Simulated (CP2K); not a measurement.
# Inner-shell spectrum of trifluorotoluene, part 2 of 3

Wanted: line positions and strengths at the C K edge of trifluorotoluene.

CP2K 2026.2; core excitations of trifluorotoluene by linear-response TDDFT with core-valence separation.

So far. Step 2 (Relaxing the start structure): The optimisation converged. Bond lengths (Å): F1–C2 1.368, C2–F3 1.372, C2–F4 1.373, C2–C5 1.507, C5–C6 1.400, C5–C10 1.401, C6–C7 1.397, C7–C8 1.398, C8–C9 1.398, C9–C10 1.395, C–H 1.089.

## 3. C K edge, PBEh(45%), aug-cc-pVDZ (continued)

Level of this step: core excitations by linear-response TDDFT with core-valence separation, all-electron GAPW, PBEh(45%) (CP2K).

275 basis functions. The leading line of an atom is its first one with 35 % of the strongest within 2.5 eV of its lowest line over the strength cut. The first lines with a strength over 0.0015, states within 0.01 eV together:

```
                             atom  energy (eV)  states  strength, one atom
         C2 (bonded to C and 3 F)       288.93       1              0.0470
                                        290.00       1              0.0876
                                        290.98       1              0.0026
                                        291.64       1              0.0220
                                        291.91       1              0.0400
                                        292.27       1              0.0219
                                        292.88       1              0.0192
               C5 (bonded to 3 C)       281.67       1              0.0467
                                        286.58       1              0.0079
                                        286.79       1              0.0020
                                        286.83       1              0.0024
                                        287.73       1              0.0016
                                        287.98       1              0.0037
                                        288.28       1              0.0084
C6 (bonded to 2 C and H), 2 alike       281.30       1              0.0536
                                        284.89       1              0.0103
                                        285.79       1              0.0039
                                        286.35       1              0.0024
                                        286.43       1              0.0030
                                        287.32       1              0.0039
                                        287.53       1              0.0050
C7 (bonded to 2 C and H), 2 alike       281.42       1              0.0522
                                        284.50       1              0.0116
                                        285.63       1              0.0018
                                        286.22       1              0.0039
                                        286.25       1              0.0018
                                        287.28       1              0.0040
                                        287.32       1              0.0070
         C8 (bonded to 2 C and H)       281.21       1              0.0527
                                        284.52       1              0.0117
                                        285.79       1              0.0033
                                        286.27       1              0.0038
                                        287.25       1              0.0081
                                        287.31       1              0.0043
                                        288.68       1              0.0032
```

On this uncorrected scale the thresholds (GW2X ionisation energy less its shift, from the run below) lie at C2 293.2, C5 287.1, C6 286.8, C7 286.7 and C8 286.7 eV; lines above them are discretised continuum.

Broadened with Gaussians of full width 0.5 eV, alike atoms added (oscillator strength per eV; rows of zeros left out):

```
E (eV)    sum     C2     C5     C6
280.50  0.001  0.000  0.000  0.000
280.75  0.018  0.000  0.000  0.007
281.00  0.164  0.000  0.001  0.074
281.25  0.449  0.000  0.012  0.195
281.50  0.413  0.000  0.063  0.130
281.75  0.165  0.000  0.082  0.022
282.00  0.033  0.000  0.027  0.001
282.25  0.002  0.000  0.002  0.000
283.00  0.001  0.000  0.000  0.001
283.25  0.002  0.000  0.000  0.002
283.50  0.001  0.000  0.000  0.001
284.00  0.004  0.000  0.000  0.000
284.25  0.031  0.000  0.000  0.000
284.50  0.073  0.000  0.000  0.008
284.75  0.066  0.000  0.000  0.032
285.00  0.038  0.000  0.000  0.034
285.25  0.012  0.000  0.000  0.010
285.50  0.017  0.000  0.001  0.006
285.75  0.035  0.000  0.002  0.015
286.00  0.039  0.000  0.001  0.013
286.25  0.057  0.000  0.007  0.018
286.50  0.056  0.000  0.019  0.020
286.75  0.036  0.000  0.020  0.008
287.00  0.044  0.000  0.009  0.008
287.25  0.095  0.000  0.003  0.023
287.50  0.100  0.000  0.005  0.038
287.75  0.074  0.000  0.010  0.043
288.00  0.067  0.000  0.017  0.036
288.25  0.085  0.001  0.025  0.034
288.50  0.106  0.012  0.028  0.029
288.75  0.153  0.062  0.030  0.019
289.00  0.168  0.083  0.030  0.023
289.25  0.126  0.029  0.028  0.032
289.50  0.098  0.013  0.017  0.020
289.75  0.165  0.082  0.009  0.016
```

## 4. GW2X correction, C K edge

Changed: GW2X switched on. The orbitals of the earlier run with this functional and basis are copied in, so most of the SCF is skipped.

File run.inp:

```
&GLOBAL
  PROJECT mol
  RUN_TYPE ENERGY
  PRINT_LEVEL LOW
  PREFERRED_DIAG_LIBRARY SCALAPACK
&END GLOBAL
&FORCE_EVAL
  &DFT
    BASIS_SET_FILE_NAME EMSL_BASIS_SETS
    POTENTIAL_FILE_NAME POTENTIAL
    AUTO_BASIS RI_XAS MEDIUM
    CHARGE 0
    &MGRID
      CUTOFF 300
      REL_CUTOFF 50
      NGRIDS 5
    &END MGRID
    &QS
      METHOD GAPW
    &END QS
    &POISSON
      PERIODIC NONE
      PSOLVER WAVELET
    &END POISSON
    &SCF
      SCF_GUESS RESTART
      EPS_SCF 1.0E-07
      MAX_SCF 60
    &END SCF
    &XC
      &XC_FUNCTIONAL
        &HYB_GGA_XC_PBEH
          _BETA 0.45
        &END HYB_GGA_XC_PBEH
      &END XC_FUNCTIONAL
      &HF
        FRACTION 0.45
        &MEMORY
          MAX_MEMORY 6000
        &END MEMORY
      &END HF
    &END XC
    &XAS_TDP
      &DONOR_STATES
        DEFINE_EXCITED BY_INDEX
        ATOM_LIST 2 5 6 7 8
        STATE_TYPES 1s 1s 1s 1s 1s
        N_SEARCH 10
        LOCALIZE
      &END DONOR_STATES
      TAMM_DANCOFF T
      N_EXCITED 30
      GRID C 150 200
      &KERNEL
        RI_REGION 3
        &XC_FUNCTIONAL
          &HYB_GGA_XC_PBEH
            _BETA 0.45
          &END HYB_GGA_XC_PBEH
        &END XC_FUNCTIONAL
        &EXACT_EXCHANGE
          FRACTION 0.45
        &END EXACT_EXCHANGE
      &END KERNEL
      &GW2X
      &END GW2X
    &END XAS_TDP
    &LOCALIZE
    &END LOCALIZE
  &END DFT
  &SUBSYS
    &CELL
      ABC 14 14 14
      PERIODIC NONE
    &END CELL
    &TOPOLOGY
      &CENTER_COORDINATES
      &END CENTER_COORDINATES
    &END TOPOLOGY
    &COORD
      F     2.740054    0.355654   -1.148011
      C     2.187737    0.034580    0.061945
      F     2.650041    0.981606    0.940260
      F     2.737922   -1.176663    0.400528
      C     0.681923    0.000064    0.028400
      C     0.009766   -1.181939   -0.302800
      C    -1.386776   -1.193359   -0.342720
      C    -2.109978   -0.031057   -0.058225
      C    -1.433586    1.150222    0.260385
      C    -0.038967    1.169092    0.303864
      H     0.575156   -2.087785   -0.515958
      H    -1.910936   -2.115732   -0.591043
      H    -3.199410   -0.047561   -0.081315
      H    -1.993292    2.057927    0.483801
      H     0.490347    2.084948    0.560891
    &END COORD
    &KIND F
      BASIS_SET aug-cc-pVDZ
      POTENTIAL ALL
    &END KIND
    &KIND C
      BASIS_SET aug-cc-pVDZ
      POTENTIAL ALL
    &END KIND
    &KIND H
      BASIS_SET aug-cc-pVDZ
      POTENTIAL ALL
    &END KIND
  &END SUBSYS
&END FORCE_EVAL
```

Started as:

```sh
OMP_NUM_THREADS=2 cp2k.psmp -i run.inp -o run.out
```

Numbers of over 12 decimals in the logs are rounded to 6 here.

The log of the run:

```text
 [... SCF ...]
 Total energy:                                              -568.793801
 [...]
  # Start of calculations for donor state of type 1s for atom   6 of kind C
    The following localized MO(s) have been associated with the donor state(s)
    based on the overlap with the components of a minimal STO basis:
                                             Spin   MO index     overlap(sum)
                                                1          6          0.97311
    The next best overlap for spin 1 is 0.00000 for MO with index    1
    Mulliken population analysis retricted to the associated MO(s) yields:
                                                  Spin  MO index     charge
                                                     1         6      0.971
    - GW2X correction for donor MO with spin  1 and MO index    6:
                             iteration                convergence (eV)
                                     1                       11.098628
                                     2                        2.164526
                                     3                        0.031303
                                     4                        0.000006
      Final GW2X shift for this donor MO (eV):   5.810353
    Calculations done:
    First singlet XAS excitation energy (eV):                287.111985
    Ionization potentials for XPS (GW2X):                    292.622750
  # Start of calculations for donor state of type 1s for atom   7 of kind C
    The following localized MO(s) have been associated with the donor state(s)
    based on the overlap with the components of a minimal STO basis:
                                             Spin   MO index     overlap(sum)
                                                1          9          0.97653
    The next best overlap for spin 1 is 0.00000 for MO with index    1
    Mulliken population analysis retricted to the associated MO(s) yields:
                                                  Spin  MO index     charge
                                                     1         9      0.975
    - GW2X correction for donor MO with spin  1 and MO index    9:
                             iteration                convergence (eV)
[...]
Final GW2X shift for this donor MO (eV):   5.811314
    Calculations done:
    First singlet XAS excitation energy (eV):                287.225882
    Ionization potentials for XPS (GW2X):                    292.475950
  # Computing the RI 3-center Exchange integrals for batch    2(/   3) of 1 atoms of kind: C
  # Start of calculations for donor state of type 1s for atom   8 of kind C
    The following localized MO(s) have been associated with the donor state(s)
    based on the overlap with the components of a minimal STO basis:
                                             Spin   MO index     overlap(sum)
[...]
The next best overlap for spin 1 is 0.00000 for MO with index    1
    Mulliken population analysis retricted to the associated MO(s) yields:
                                                  Spin  MO index     charge
[...]
- GW2X correction for donor MO with spin  1 and MO index    8:
                             iteration                convergence (eV)
[...]
Final GW2X shift for this donor MO (eV):   5.810562
    Calculations done:
    First singlet XAS excitation energy (eV):                287.022903
    Ionization potentials for XPS (GW2X):                    292.529946
  # Computing the RI 3-center Exchange integrals for batch    3(/   3) of 2 atoms of kind: C
  # Start of calculations for donor state of type 1s for atom   2 of kind C
    The following localized MO(s) have been associated with the donor state(s)
    based on the overlap with the components of a minimal STO basis:
                                             Spin   MO index     overlap(sum)
[...]
The next best overlap for spin 1 is 0.00000 for MO with index    1
    Mulliken population analysis retricted to the associated MO(s) yields:
                                                  Spin  MO index     charge
[...]
- GW2X correction for donor MO with spin  1 and MO index    4:
                             iteration                convergence (eV)
[...]
Final GW2X shift for this donor MO (eV):   6.787014
    Calculations done:
    First singlet XAS excitation energy (eV):                295.716902
    Ionization potentials for XPS (GW2X):                    299.974005
  # Start of calculations for donor state of type 1s for atom   5 of kind C
    The following localized MO(s) have been associated with the donor state(s)
    based on the overlap with the components of a minimal STO basis:
                                             Spin   MO index     overlap(sum)
                                                1          5          0.97548
    The next best overlap for spin 1 is 0.00000 for MO with index    1
    Mulliken population analysis retricted to the associated MO(s) yields:
                                                  Spin  MO index     charge
                                                     1         5      0.974
    - GW2X correction for donor MO with spin  1 and MO index    5:
                             iteration                convergence (eV)
[...]
3                        0.030955
                                     4                        0.000005
      Final GW2X shift for this donor MO (eV):   5.566969
    Calculations done:
    First singlet XAS excitation energy (eV):                287.239867
    Ionization potentials for XPS (GW2X):                    292.689088
  !===========================================================================!
  !     End of TDDFPT driven X-rays absorption spectroscopy calculations      !
  !===========================================================================!
 ENERGY| Total FORCE_EVAL ( QS ) energy [hartree]           -566.359165
```

The job ended after 90 s (2 threads of Arm Neoverse V1, shared host; peak memory 4.5 GiB; 2.8 min of CPU time).

The closing ENERGY line (-566.359 Ha) differs from the SCF total energy (-568.794 Ha); it is printed after the GW2X step and isn't used here.

Against PBEh(45%) in aug-cc-pVDZ, the leading lines move by +6.79 eV (C2, to 295.72), +5.57 eV (C5, to 287.24), +5.81 eV (C6, to 287.11), +5.81 eV (C7, to 287.23) and +5.81 eV (C8, to 287.02).

```
atom  GW2X shift (eV)  core ionisation energy (eV)  leading line (eV)  term value (eV)
  C2             6.79                       299.97             295.72             4.25
  C5             5.57                       292.69             287.24             5.45
  C6             5.81                       292.62             287.11             5.51
  C7             5.81                       292.48             287.23             5.25
  C8             5.81                       292.53             287.02             5.51
```

## 5. Another functional, C K edge

Changed: functional from PBEh(45%) to PBE0.

File run.inp:

```
&GLOBAL
  PROJECT mol
  RUN_TYPE ENERGY
  PRINT_LEVEL LOW
  PREFERRED_DIAG_LIBRARY SCALAPACK
&END GLOBAL
&FORCE_EVAL
  &DFT
    BASIS_SET_FILE_NAME EMSL_BASIS_SETS
    POTENTIAL_FILE_NAME POTENTIAL
    AUTO_BASIS RI_XAS MEDIUM
    CHARGE 0
    &MGRID
      CUTOFF 300
      REL_CUTOFF 50
      NGRIDS 5
    &END MGRID
    &QS
      METHOD GAPW
    &END QS
    &POISSON
      PERIODIC NONE
      PSOLVER WAVELET
    &END POISSON
    &SCF
      SCF_GUESS ATOMIC
      EPS_SCF 1.0E-07
      MAX_SCF 60
    &END SCF
    &XC
      &XC_FUNCTIONAL
        &HYB_GGA_XC_PBEH
        &END HYB_GGA_XC_PBEH
      &END XC_FUNCTIONAL
      &HF
        FRACTION 0.25
        &MEMORY
          MAX_MEMORY 6000
        &END MEMORY
      &END HF
    &END XC
    &XAS_TDP
      &DONOR_STATES
        DEFINE_EXCITED BY_INDEX
        ATOM_LIST 2 5 6 7 8
        STATE_TYPES 1s 1s 1s 1s 1s
        N_SEARCH 10
        LOCALIZE
      &END DONOR_STATES
      TAMM_DANCOFF T
      N_EXCITED 30
      GRID C 150 200
      &KERNEL
        RI_REGION 3
        &XC_FUNCTIONAL
          &HYB_GGA_XC_PBEH
          &END HYB_GGA_XC_PBEH
        &END XC_FUNCTIONAL
        &EXACT_EXCHANGE
          FRACTION 0.25
        &END EXACT_EXCHANGE
      &END KERNEL
    &END XAS_TDP
    &LOCALIZE
    &END LOCALIZE
  &END DFT
  &SUBSYS
    &CELL
      ABC 14 14 14
      PERIODIC NONE
    &END CELL
    &TOPOLOGY
      &CENTER_COORDINATES
      &END CENTER_COORDINATES
    &END TOPOLOGY
    &COORD
      F     2.740054    0.355654   -1.148011
      C     2.187737    0.034580    0.061945
      F     2.650041    0.981606    0.940260
      F     2.737922   -1.176663    0.400528
      C     0.681923    0.000064    0.028400
      C     0.009766   -1.181939   -0.302800
      C    -1.386776   -1.193359   -0.342720
      C    -2.109978   -0.031057   -0.058225
      C    -1.433586    1.150222    0.260385
      C    -0.038967    1.169092    0.303864
      H     0.575156   -2.087785   -0.515958
      H    -1.910936   -2.115732   -0.591043
      H    -3.199410   -0.047561   -0.081315
      H    -1.993292    2.057927    0.483801
      H     0.490347    2.084948    0.560891
    &END COORD
    &KIND F
      BASIS_SET aug-cc-pVDZ
      POTENTIAL ALL
    &END KIND
    &KIND C
      BASIS_SET aug-cc-pVDZ
      POTENTIAL ALL
    &END KIND
    &KIND H
      BASIS_SET aug-cc-pVDZ
      POTENTIAL ALL
    &END KIND
  &END SUBSYS
&END FORCE_EVAL
```

The log of the run:

```text
 [... SCF ...]
 Total energy:                                              -568.767317
 [...]
  # Start of calculations for donor state of type 1s for atom   6 of kind C
    The following localized MO(s) have been associated with the donor state(s)
    based on the overlap with the components of a minimal STO basis:
                                             Spin   MO index     overlap(sum)
                                                1          6          0.96720
[...]
Mulliken population analysis retricted to the associated MO(s) yields:
                                                  Spin  MO index     charge
                                                     1         5      0.967
    Calculations done:
    First singlet XAS excitation energy (eV):                275.960651
  !===========================================================================!
  !     End of TDDFPT driven X-rays absorption spectroscopy calculations      !
  !===========================================================================!
 ENERGY| Total FORCE_EVAL ( QS ) energy [hartree]           -568.767317
```

Run time: 3.3 min. Hardware: 2 threads; peak memory 4.1 GiB.

Against PBEh(45%) in aug-cc-pVDZ, the leading lines move by -5.71 eV (C5, to 275.96), -5.59 eV (C6, to 275.71), -5.64 eV (C7, to 275.78) and -5.62 eV (C8, to 275.59); the strength of C5's goes from 0.0467 to 0.0353. For C2 the rule picks another line of the list in the two runs, so no shift is given. The next line of C5 over the strength cut lies 3.87 eV higher, against 4.91.

[end of part 2 of 3]

[Banner, clock and machine lines of the logs are left out without a mark of their own.]

[Logs are printed without paths, hosts, clocks, repeated set-up lines and the standing remarks that a program may print on its own settings, such as how far it seeks lower states.]

[Hosts, paths, dates, database ids (printed as entryN), source tags and the programs' standing remarks are cut or masked in the printed files.]
